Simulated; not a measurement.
# Dielectric response of AgBr (001) films, part 2 of 5

Aim: the electronic and static ε of rocksalt AgBr (001) from films of several thicknesses in a field.

Plane-wave DFT, PBE, built-in PAW (set soft_1); PAW set soft_1 (the session's first sound run).

So far. Step 2 (Relaxation, 6 atoms, units 3): The gap is 0.85 eV, with the valence edge 5.41 eV and the conduction edge 4.56 eV under the upper vacuum level.

### Step 3. The relaxed film, single point, 6 atoms, units 3

The film was relaxed beforehand; a single point on the relaxed positions gives its levels and potential.

input.yaml

```yaml
crystal:
  lattice:
    - [4.08000613, 0.0, 0.0]
    - [0.0, 4.08000613, 0.0]
    - [0.0, 0.0, 23.77]
  atoms:
    - { symbol: Ag, position: [0.5, 0.5, 0.3792165028] }
    - { symbol: Br, position: [0.0, 0.0, 0.3724833308] }
    - { symbol: Ag, position: [0.0, 0.0, 0.499999999] }
    - { symbol: Br, position: [0.5, 0.5, 0.5000000009] }
    - { symbol: Ag, position: [0.5, 0.5, 0.6207834984] }
    - { symbol: Br, position: [0.0, 0.0, 0.6275166681] }
kpoints:
  mp_grid: { grid: [6, 6, 1] }
hamiltonian:
  xc: pbe
  pseudopotentials: { kind: paw, paw: { folder: soft_1 } }
scf:
  occupations: { method: fixed }
  convergence: { dr2_threshold: 1.0e-09 }
efield:
  axis: 3
  dipole_correction: true
  ramp_position: 0.97
  ramp_width: 0.06
output:
  eigenvalues: true
  write_potential: true
  write_density: true
  volumetric_format: npy
```

Started as:

```
$ dft run input.yaml --threads 4 --pin off --max-ram 8192MiB --backend cpu --events-out ev --progress --plain --runs-dir out
```

Numbers of over 12 decimals in the logs are rounded to 6 here.

The program printed:

```text
[...]
Crystal: 6 atoms, lattice volume = 395.686 Å³
Basis set: ecut = 420 eV, 7751 PW (Γ)
Bands: 47, of which v1, the nominal top of the filled ones, is band 39 counted from 1 (38 counted from 0)
Symmetry: 8 space group operations
k-points: 10 of 36
[...]
SCF iter  10: F=-31123.105602 eV  HF=-31123.105602 eV  |F-HF|=4.55e-10  |Δ(HF+E_count)|=   1.84e-9  Δρ=3.75e-7  dr2=5.97e-10  ethr=1.28e-12  p=-0.000 e·Å  D=-1.97e-8 V/Å  ΔV_dip=0.00 eV  dr2_dipole=1.52e-14  V_vac-E_F(+/−)=5.41/5.41 eV  ⟨swp⟩=16.8  Hψ=2236  notcnv=0
SCF 1 converged in 10 iterations: F = -31123.105602 eV  dr2 = 5.97e-10
[...]
WARN: The output density's exchange-correlation potential varies sharply where the density is thin. Do not read a vacuum level from v_tot or v_xc, or from such a field of the output density. On a cell that repeats whose density bears no net charge and no dipole along the vacuum's axis use v_es (v_loc + v_h of the components); under efield.dipole_correction with no amplitude use v_es + v_field, which holds any externa [...]
SCF converged after 10 iterations
Free energy (F): -31123.105602 eV
[...]
Internal energy: -31123.105602 eV  (E = F + TS)
E sigma→0 (E₀):  -31123.105602 eV
Fermi energy:    -0.546309 eV
Dipole field:    D = 0.000000 V/Å  (p = 0.000000 e·Å, saw-weighted, corrected)
Work function:   Φ+ = 5.4050 eV   Φ− = 5.4051 eV
[...]
--- Band table (eV; the first three rows and the last of 10) ---
  k-point 0: bands = [... 35 lower, -2.3489, -2.3489, -2.2726, -2.0045, 0.3028, 1.2690, 1.5131, 4.3402, ... 4 higher]
  k-point 1: bands = [... 35 lower, -1.8655, -1.7765, -1.7647, -1.5736, 1.1722, 1.8294, 2.1026, 4.4245, ... 4 higher]
  k-point 2: bands = [... 35 lower, -1.4005, -1.1517, -0.9719, -0.9181, 2.6799, 2.9180, 3.2561, 4.3382, ... 4 higher]
  k-point 9: bands = [... 35 lower, -2.8132, -2.5652, -2.3261, -2.1009, 1.0567, 1.8180, 1.8296, 6.1876, ... 4 higher]
```

Wall time 4.8 s (4 threads of Arm Neoverse V2, shared host); peak memory 0.75 GiB; 18 s of CPU time.

Numbers from this step:

- dipole along the normal: 2.15e-7 e·Å

Running mean over 2.885 Å of the planar mean; the ramp of the sawtooth is left out. The electron's electrostatic potential energy less the highest filled level by z:

z (Å), electron's electrostatic potential energy less the highest filled level (eV) and a bar from the least value:
```
      3.0       5.41 ##############################
      3.5       5.41 ##############################
      4.0       5.40 ##############################
      4.5       5.40 ##############################
      5.0       5.40 ##############################
      5.5       5.39 ##############################
      6.0       5.33 ##############################
      6.5       5.06 #############################
      7.0       3.84 ########################
      7.5       1.34 ###############
      8.0      -1.00 ######
      8.5      -2.11 #
      9.0      -2.36 #
      9.5      -2.34 #
     10.0      -2.12 #
     10.5      -2.06 ##
     11.0      -2.30 #
     11.5      -2.47 
     12.0      -2.50 
     12.5      -2.42 
     13.0      -2.16 #
     13.5      -2.05 ##
     14.0      -2.23 #
     14.5      -2.37 
     15.0      -2.30 #
     15.5      -1.76 ###
     16.0      -0.03 #########
     16.5       2.57 ###################
     17.0       4.59 ###########################
     17.5       5.23 #############################
     18.0       5.37 ##############################
     18.5       5.40 ##############################
     19.0       5.40 ##############################
     19.5       5.40 ##############################
     20.0       5.40 ##############################
     20.5       5.41 ##############################
```

The gap is 0.85 eV, with the valence edge 5.41 eV and the conduction edge 4.56 eV under the upper vacuum level.

### Step 4. Single point, 6 atoms, units 3, field 0.1 V/Å

A sawtooth potential applies the field, turning back in the middle of the vacuum. With the dipole correction the typed value is the field outside the slab. The induced dipole is small, so the SCF threshold is tight.

Changes to input.yaml since step 3:

```diff
@@ -19,3 +19,3 @@
   occupations: { method: fixed }
-  convergence: { dr2_threshold: 1.0e-09 }
+  convergence: { dr2_threshold: 1.0e-10 }
 efield:
@@ -23,6 +23,6 @@
   dipole_correction: true
-  ramp_position: 0.97
-  ramp_width: 0.06
+  ramp_position: 0.9637
+  ramp_width: 0.0727
+  amplitude: 0.1
 output:
-  eigenvalues: true
   write_potential: true
```

The program printed:

```text
[...]
Crystal: 6 atoms, lattice volume = 395.686 Å³
Basis set: ecut = 420 eV, 7751 PW (Γ)
Bands: 47, of which v1, the nominal top of the filled ones, is band 39 counted from 1 (38 counted from 0)
Symmetry: 8 space group operations
k-points: 10 of 36
[...]
SCF iter  12: F=-31123.108996 eV  HF=-31123.108996 eV  |F-HF|=6.18e-11  |Δ(HF+E_count)|=  2.07e-10  Δρ=5.78e-8  dr2=9.21e-12  ethr=1.00e-12  p=0.068 e·Å  D=3.10e-2 V/Å  ΔV_dip=-0.74 eV  dr2_dipole=2.52e-16  V_vac-E_F(+/−)=6.04/4.63 eV  ⟨swp⟩=15.5  Hψ=1892  notcnv=0
SCF 1 converged in 12 iterations: F = -31123.108996 eV  dr2 = 9.21e-12
[...]
SCF converged after 12 iterations
[...]
Free energy (F): -31123.108996 eV
[...]
Internal energy: -31123.108996 eV  (E = F + TS)
E sigma→0 (E₀):  -31123.108996 eV
Fermi energy:    -0.505776 eV
Dipole field:    D = 0.031037 V/Å  (p = 0.067868 e·Å, saw-weighted, corrected)
Work function:   not extracted (applied field tilts the vacuum); planar V_es + V_field profile in the machine report
[...]
--- Band table (eV; the first three rows and the last of 10) ---
  k-point 0: bands = [... 35 lower, -2.3386, -2.3386, -2.2751, -2.0022, 0.2994, 1.2694, 1.5142, 4.1443, ... 4 higher]
  k-point 1: bands = [... 35 lower, -1.8758, -1.7779, -1.7513, -1.5715, 1.1670, 1.8308, 2.1039, 4.3013, ... 4 higher]
  k-point 2: bands = [... 35 lower, -1.3876, -1.1570, -0.9915, -0.8946, 2.6691, 2.9215, 3.2597, 4.3249, ... 4 higher]
  k-point 9: bands = [... 35 lower, -2.8025, -2.5673, -2.3246, -2.0983, 1.0523, 1.8175, 1.8328, 6.1824, ... 4 higher]
```

It took 5.1 s on 4 threads; peak memory 0.73 GiB; 19 s of CPU time.

Numbers from this step:

```
gap on the k-mesh       : 0.8051 eV
dipole along the normal : 0.06787 e·Å
```

The dipole is 0.0679 e·Å, and the gap on the mesh 0.805 eV.

### Step 5. Single point, 6 atoms, units 3, field -0.1 V/Å

Changes to input.yaml since step 4:

```diff
@@ -25,3 +25,3 @@
   ramp_width: 0.0727
-  amplitude: 0.1
+  amplitude: -0.1
 output:
```

The program printed:

```text
[...]
Crystal: 6 atoms, lattice volume = 395.686 Å³
Basis set: ecut = 420 eV, 7751 PW (Γ)
Bands: 47, of which v1, the nominal top of the filled ones, is band 39 counted from 1 (38 counted from 0)
Symmetry: 8 space group operations
k-points: 10 of 36
[...]
k-point 0: bands = [... 35 lower, -2.3385, -2.3385, -2.2749, -2.0020, 0.2995, 1.2695, 1.5143, 4.1444, ... 4 higher]
  k-point 1: bands = [... 35 lower, -1.8757, -1.7777, -1.7512, -1.5714, 1.1672, 1.8310, 2.1041, 4.3014, ... 4 higher]
  k-point 2: bands = [... 35 lower, -1.3874, -1.1569, -0.9913, -0.8945, 2.6692, 2.9216, 3.2599, 4.3251, ... 4 higher]
  k-point 9: bands = [... 35 lower, -2.8024, -2.5671, -2.3245, -2.0981, 1.0525, 1.8177, 1.8330, 6.1826, ... 4 higher]
[key lines of the parts left out:]
SCF converged after 12 iterations
Free energy (F): -31123.108996 eV
Fermi energy:    -0.505612 eV
Dipole field:    D = -0.031037 V/Å  (p = -0.067868 e·Å, saw-weighted, corrected)
```

Elapsed: 5.5 s, on 4 threads; peak memory 0.73 GiB; 21 s of CPU time.

The dipole is -0.0679 e·Å, and the gap on the mesh 0.805 eV.

### Step 6. Response with the atoms held, 6 atoms, units 3

This step: plane-wave DFT, PBE, built-in PAW (set soft_1); response to a field along the normal, atoms held; PAW set soft_1.

The two fields give this film's response with the atoms held: the electronic part.

Numbers from this step:

- equivalent conductor thickness p/(ε₀AE): 7.377 Å
- distance between the outer atoms: 6.062 Å
- thickness: 8.655 Å

Local field over the applied field, running mean. From the potentials at -0.1 and 0.1 V/Å; running mean over 2.885 Å, taken twice. Local field over applied field against z:

| z (Å) | local field over applied field |
| --- | --- |
| 4.0 | 0.997 |
| 4.5 | 0.991 |
| 5.0 | 0.977 |
| 5.5 | 0.945 |
| 6.0 | 0.887 |
| 6.5 | 0.802 |
| 7.0 | 0.694 |
| 7.5 | 0.572 |
| 8.0 | 0.450 |
| 8.5 | 0.345 |
| 9.0 | 0.266 |
| 9.5 | 0.214 |
| 10.0 | 0.187 |
| 10.5 | 0.176 |
| 11.0 | 0.173 |
| 11.5 | 0.173 |
| 12.0 | 0.173 |
| 12.5 | 0.173 |
| 13.0 | 0.174 |
| 13.5 | 0.179 |
| 14.0 | 0.197 |
| 14.5 | 0.234 |
| 15.0 | 0.298 |
| 15.5 | 0.390 |
| 16.0 | 0.505 |
| 16.5 | 0.629 |
| 17.0 | 0.746 |
| 17.5 | 0.844 |
| 18.0 | 0.917 |
| 18.5 | 0.962 |
| 19.0 | 0.985 |
| 19.5 | 0.995 |

Electrons, planar mean, per unit field. Table of induced electron density by z:

| z (Å) | induced electron density (e/Å³ per V/Å) |
| --- | --- |
| 3.86 | 1.4e-6 |
| 4.31 | 4.2e-6 |
| 4.75 | 1.3e-5 |
| 5.20 | 3.6e-5 |
| 5.65 | 9.9e-5 |
| 5.94 | 1.9e-4 |
| 6.39 | 4.7e-4 |
| 6.83 | 0.00111 |
| 7.28 | 0.00233 |
| 7.73 | 0.00375 |
| 8.17 | 0.00315 |
| 8.62 | 4.4e-4 |
| 9.06 | -5.0e-6 |
| 9.51 | -0.00108 |
| 9.81 | -0.00215 |
| 10.25 | -7.6e-4 |
| 10.70 | 0.00126 |
| 11.14 | 0.00184 |
| 11.59 | 1.7e-4 |
| 12.03 | -2.5e-5 |
| 12.48 | -0.00129 |
| 12.92 | -0.00175 |
| 13.37 | 5.1e-5 |
| 13.82 | 0.00195 |
| 14.11 | 0.00183 |
| 14.56 | 3.0e-5 |
| 15.00 | -1.0e-4 |
| 15.45 | -0.00218 |
| 15.90 | -0.00392 |
| 16.34 | -0.00285 |
| 16.79 | -0.00145 |
| 17.23 | -6.4e-4 |
| 17.68 | -2.6e-4 |
| 17.98 | -1.4e-4 |
| 18.42 | -5.1e-5 |
| 18.87 | -1.8e-5 |
| 19.31 | -6.1e-6 |
| 19.76 | -2.1e-6 |

By hand: between -0.1 and 0.1 V/Å the dipole changes by 0.1357 e·Å, a slope of 0.6787 e·Å²/V. A perfect conductor of thickness t has p = ε₀AEt, so t = 180.95 × 0.6787 / 16.646 = 7.38 Å (e/ε₀ = 180.95 V·Å, A in Å²).

The induced dipole is that of a conductor 7.38 Å thick.

### Step 7. Relaxing in the field, 6 atoms, field 0.05 V/Å

This step: plane-wave DFT, PBE, built-in PAW (set soft_1); PAW set soft_1.

Now the atoms may follow the field. A weak field makes forces of meV/Å to tens of meV/Å, so the force tolerance is set well below the usual one.

Changes to input.yaml since step 5:

```diff
@@ -23,5 +23,8 @@
   dipole_correction: true
-  ramp_position: 0.9637
-  ramp_width: 0.0727
-  amplitude: -0.1
+  ramp_position: 0.97
+  ramp_width: 0.06
+  amplitude: 0.05
+relax:
+  f_tol: 0.0006
+  max_steps: 70
 output:
```

The program printed:

```text
[...]
Crystal: 6 atoms, lattice volume = 395.686 Å³
Basis set: ecut = 420 eV, 7751 PW (Γ), exchange–correlation on 60×60×320 points (8 copies of the dense FFT grid, shifted against one another)
Bands: 47, of which v1, the nominal top of the filled ones, is band 39 counted from 1 (38 counted from 0)
Symmetry: 8 space group operations
k-points: 10 of 36
[...]
SCF iter  11: F=-31123.106427 eV  HF=-31123.106427 eV  |F-HF|=2.00e-10  |Δ(HF+E_count)|=   1.27e-8  Δρ=1.71e-7  dr2=7.66e-11  ethr=1.00e-12  p=0.034 e·Å  D=1.55e-2 V/Å  ΔV_dip=-0.37 eV  dr2_dipole=4.25e-14  V_vac-E_F(+/−)=5.73/5.01 eV  ⟨swp⟩=6.0  Hψ=2766  notcnv=0
SCF 1 converged in 11 iterations: F = -31123.106427 eV  dr2 = 7.66e-11
[...]
relax step   1: F+E_penalty+E_count = -31123.10642707 eV  Δ(F+E_penalty+E_count) = +0.000e0 eV  max|allowed force component| = 1.408e-2 eV/Å  Δτ_max = 0.0000 Å  (11 SCF iters, accepted)
[...]
SCF iter   8: F=-31123.106555 eV  HF=-31123.106555 eV  |F-HF|=7.64e-11  |Δ(HF+E_count)|=  2.18e-10  Δρ=6.22e-8  dr2=1.50e-11  ethr=1.00e-12  p=0.038 e·Å  D=1.74e-2 V/Å  ΔV_dip=-0.41 eV  dr2_dipole=3.28e-14  V_vac-E_F(+/−)=5.72/5.05 eV  ⟨swp⟩=7.0  Hψ=2280  notcnv=0
SCF 2 converged in 8 iterations: F = -31123.106555 eV  dr2 = 1.50e-11
relax step   2: F+E_penalty+E_count = -31123.10655451 eV  Δ(F+E_penalty+E_count) = -1.274e-4 eV  max|allowed force component| = 5.542e-3 eV/Å  Δτ_max = 0.0042 Å  (8 SCF iters, accepted)
SCF iter   1: F=—  HF=-31123.106419 eV  |F-HF|=—  |Δ(HF+E_count)|=         —  Δρ=2.60e-5  dr2=3.02e-5  ethr=2.63e-7  p=0.038 e·Å  D=1.74e-2 V/Å  ΔV_dip=-0.41 eV  dr2_dipole=1.36e-5  V_vac-E_F(+/−)=5.72/5.05 eV  ⟨swp⟩=2.8  Hψ=939  notcnv=0  defer=60
[...]
SCF iter   6: F=-31123.106568 eV  HF=-31123.106568 eV  |F-HF|=1.60e-10  |Δ(HF+E_count)|=   3.38e-9  Δρ=1.95e-7  dr2=9.95e-11  ethr=1.00e-12  p=0.040 e·Å  D=1.81e-2 V/Å  ΔV_dip=-0.43 eV  dr2_dipole=1.79e-13  V_vac-E_F(+/−)=5.72/5.06 eV  ⟨swp⟩=5.8  Hψ=2777  notcnv=0
SCF 3 converged in 6 iterations: F = -31123.106568 eV  dr2 = 9.95e-11
relax step   3: F+E_penalty+E_count = -31123.10656833 eV  Δ(F+E_penalty+E_count) = -1.383e-5 eV  max|allowed force component| = 1.550e-3 eV/Å  Δτ_max = 0.0022 Å  (6 SCF iters, accepted)
[...]
relax step   4: F+E_penalty+E_count = -31123.10657007 eV  Δ(F+E_penalty+E_count) = -1.734e-6 eV  max|allowed force component| = 4.808e-4 eV/Å  Δτ_max = 0.0012 Å  (5 SCF iters, accepted)
SCF iter   1: F=—  HF=-31123.106419 eV  |F-HF|=—  |Δ(HF+E_count)|=         —  Δρ=7.67e-6  dr2=4.37e-7  ethr=9.60e-9  p=0.040 e·Å  D=1.82e-2 V/Å  ΔV_dip=-0.43 eV  dr2_dipole=4.29e-9  V_vac-E_F(+/−)=5.72/5.06 eV  ⟨swp⟩=2.7  Hψ=984  notcnv=0  defer=54
[...]
SCF iter   5: F=-31123.106571 eV  HF=-31123.106571 eV  |F-HF|=7.64e-11  |Δ(HF+E_count)|=  7.75e-10  Δρ=1.82e-7  dr2=8.36e-11  ethr=1.00e-12  p=0.040 e·Å  D=1.82e-2 V/Å  ΔV_dip=-0.43 eV  dr2_dipole=5.49e-12  V_vac-E_F(+/−)=5.72/5.06 eV  ⟨swp⟩=7.0  Hψ=2490  notcnv=0
SCF 5 converged in 5 iterations: F = -31123.106571 eV  dr2 = 8.36e-11
relax step   5: F+E_penalty+E_count = -31123.10657063 eV  Δ(F+E_penalty+E_count) = -5.688e-7 eV  max|allowed force component| = 2.195e-4 eV/Å  Δτ_max = 0.0009 Å  (5 SCF iters, accepted)
NSCF: frozen V_eff on 10 k-points
[...]
SCF converged after 5 iterations
[...]
Free energy (F): -31123.106571 eV
[...]
Internal energy: -31123.106571 eV  (E = F + TS)
E sigma→0 (E₀):  -31123.106571 eV
Fermi energy:    -0.546135 eV
Dipole field:    D = 0.018155 V/Å  (p = 0.039700 e·Å, saw-weighted, corrected)
Work function:   not extracted (applied field tilts the vacuum); planar V_es + V_field profile in the machine report
[...]
--- Forces (eV/Å), atoms counted from 1 ---
  atom   1  Ag     0.00000000     0.00000000    -0.00010301
  atom   2  Br     0.00000000     0.00000000     0.00004130
  atom   3  Ag     0.00000000     0.00000000    -0.00008551
  atom   4  Br     0.00000000     0.00000000     0.00021934
  atom   5  Ag     0.00000000     0.00000000    -0.00009416
  atom   6  Br     0.00000000     0.00000000     0.00002127
  max |Σ_I F_I| component: 7.71e-7 eV/Å
--- Band table (eV; the first three rows and the last of 10) ---
  k-point 0: bands = [... 35 lower, -2.3489, -2.3489, -2.2732, -2.0041, 0.3025, 1.2688, 1.5121, 4.2995, ... 4 higher]
  k-point 1: bands = [... 35 lower, -1.8658, -1.7773, -1.7650, -1.5735, 1.1717, 1.8292, 2.1017, 4.4055, ... 4 higher]
  k-point 2: bands = [... 35 lower, -1.3995, -1.1526, -0.9724, -0.9186, 2.6790, 2.9178, 3.2556, 4.3364, ... 4 higher]
  k-point 9: bands = [... 35 lower, -2.8135, -2.5646, -2.3263, -2.1014, 1.0565, 1.8169, 1.8295, 6.1873, ... 4 higher]
--- Relaxed structure (5 steps of the walk, 5 accepted, 0 SCFs on fresh bases) ---
  F+E_penalty+E_count = -31123.10657063 eV   max|allowed force component| = 2.195e-4 eV/Å
  atoms:
    - { symbol: Ag, position: [0.5, 0.5, 0.379346] }
    - { symbol: Br, position: [0, 0.0, 0.372269] }
    - { symbol: Ag, position: [0, 0.0, 0.500262] }
    - { symbol: Br, position: [0.5, 0.5, 0.499914] }
    - { symbol: Ag, position: [0.5, 0.5, 0.620889] }
    - { symbol: Br, position: [0, 0.0, 0.627320] }
```

Wall time 16 s (4 threads); peak memory 0.71 GiB.

The steps of the relaxation:

| step | energy less that of the first step (eV) | largest force component (eV/Å) |
| --- | --- | --- |
| 1 | 0.0000 | 0.0141 |
| 2 | -0.0001 | 0.0055 |
| 3 | -0.0001 | 0.0015 |
| 4 | -0.0001 | 0.0005 |
| 5 | -0.0001 | 0.0002 |

The run keeps the 8 symmetry operations that it works with, so distortions that break them were not tested.

Final coordinates:

```cif
data_structure
_symmetry_space_group_name_H-M 'P 1'
_symmetry_Int_Tables_number 1
_cell_length_a 4.0800
_cell_length_b 4.0800
_cell_length_c 23.7700
_cell_angle_alpha 90.000
_cell_angle_beta 90.000
_cell_angle_gamma 90.000
_cell_volume 395.69
loop_
_atom_site_label
_atom_site_type_symbol
_atom_site_fract_x
_atom_site_fract_y
_atom_site_fract_z
_atom_site_occupancy
Ag1 Ag 0.50000 0.50000 0.37935 1
Br2 Br 0.00000 0.00000 0.37227 1
Ag3 Ag 0.00000 0.00000 0.50026 1
Br4 Br 0.50000 0.50000 0.49991 1
Ag5 Ag 0.50000 0.50000 0.62089 1
Br6 Br 0.00000 0.00000 0.62732 1
```

Numbers from this step:

```
gap on the k-mesh       : 0.8486 eV
dipole along the normal : 0.03970 e·Å
```

The relaxation took 5 steps and lowered the energy by 1.4e-4 eV; the largest force on the free atoms ends at 2.2e-4 eV/Å.

The dipole is 0.0397 e·Å, and the gap on the mesh 0.849 eV.

### Step 8. Relaxing in the field, 6 atoms, field -0.05 V/Å

The opposite sign, again from the field-free geometry; the difference of the two cancels what relaxes without a field.

Changes to input.yaml since step 7:

```diff
@@ -25,3 +25,3 @@
   ramp_width: 0.06
-  amplitude: 0.05
+  amplitude: -0.05
 relax:
```

The program printed:

```text
[...]
Crystal: 6 atoms, lattice volume = 395.686 Å³
Basis set: ecut = 420 eV, 7751 PW (Γ), exchange–correlation on 60×60×320 points (8 copies of the dense FFT grid, shifted against one another)
Bands: 47, of which v1, the nominal top of the filled ones, is band 39 counted from 1 (38 counted from 0)
Symmetry: 8 space group operations
k-points: 10 of 36
[...]
--- Relaxed structure (5 steps of the walk, 5 accepted, 0 SCFs on fresh bases) ---
  F+E_penalty+E_count = -31123.10657063 eV   max|allowed force component| = 2.197e-4 eV/Å
  atoms:
    - { symbol: Ag, position: [0.5, 0.5, 0.379111] }
    - { symbol: Br, position: [0, 0.0, 0.372680] }
    - { symbol: Ag, position: [0, 0.0, 0.499738] }
    - { symbol: Br, position: [0.5, 0.5, 0.500086] }
    - { symbol: Ag, position: [0.5, 0.5, 0.620654] }
    - { symbol: Br, position: [0, 0.0, 0.627731] }
[key lines of the parts left out:]
SCF converged after 5 iterations
Free energy (F): -31123.106571 eV
Fermi energy:    -0.546135 eV
Dipole field:    D = -0.018155 V/Å  (p = -0.039700 e·Å, saw-weighted, corrected)
```

Run time: 14 s. Hardware: 4 threads; peak memory 0.71 GiB; 54 s of CPU time.

Step by step:

| step | energy less that of the first step (eV) | largest force component (eV/Å) |
| --- | --- | --- |
| 1 | 0.0000 | 0.0141 |
| 2 | -0.0001 | 0.0055 |
| 3 | -0.0001 | 0.0015 |
| 4 | -0.0001 | 0.0005 |
| 5 | -0.0001 | 0.0002 |

Forces are held to the 8 operations that the run works with; a distortion that breaks them can't arise in this run.

Final coordinates:

```xyz
6
Lattice="4.0800 0.0000 0.0000 0.0000 4.0800 0.0000 0.0000 0.0000 23.7700" Properties=species:S:1:pos:R:3
Ag    2.0400    2.0400    9.0115
Br    0.0000    0.0000    8.8586
Ag    0.0000    0.0000   11.8788
Br    2.0400    2.0400   11.8870
Ag    2.0400    2.0400   14.7529
Br    0.0000    0.0000   14.9212
```

The relaxation took 5 steps and lowered the energy by 1.4e-4 eV; the largest force on the free atoms ends at 2.2e-4 eV/Å.

The dipole is -0.0397 e·Å, and the gap on the mesh 0.849 eV.

### Step 9. Response with the atoms relaxed, 6 atoms, units 3

This step: plane-wave DFT, PBE, built-in PAW (set soft_1); response to a field along the normal, atoms relaxed; PAW set soft_1.

The two relaxed runs give the static response.

This step gave:

```
equivalent conductor thickness p/(ε₀AE) : 8.631 Å
distance between the outer atoms        : 6.063 Å
```

Local field over the applied field, running mean. From the potentials at -0.05 and 0.05 V/Å; running mean over 2.885 Å, taken twice. Local field over applied field against z:

| z (Å) | local field over applied field |
| --- | --- |
| 4 | 0.997 |
| 5 | 0.962 |
| 6 | 0.802 |
| 7 | 0.658 |
| 8 | 0.424 |
| 9 | 0.321 |
| 10 | 0.0480 |
| 11 | -0.0574 |
| 12 | -0.203 |
| 13 | -0.0188 |
| 14 | 0.0831 |
| 15 | 0.372 |
| 16 | 0.461 |
| 17 | 0.710 |
| 18 | 0.840 |
| 19 | 0.978 |

The induced dipole is that of a conductor 8.63 Å thick.

[end of part 2 of 5]

[Logs are printed without paths, hosts, clocks, repeated set-up lines and the standing remarks that a program may print on its own settings, such as how far it seeks lower states.]

[Hosts, paths, dates, database ids (printed as entryN), source tags and the programs' standing remarks are cut or masked in the printed files.]

[Maps of the electrostatic potential energy from the program leave out the sawtooth potential of an applied field or a dipole correction, so their vacuum need not be flat; planar profiles and work functions include it.]
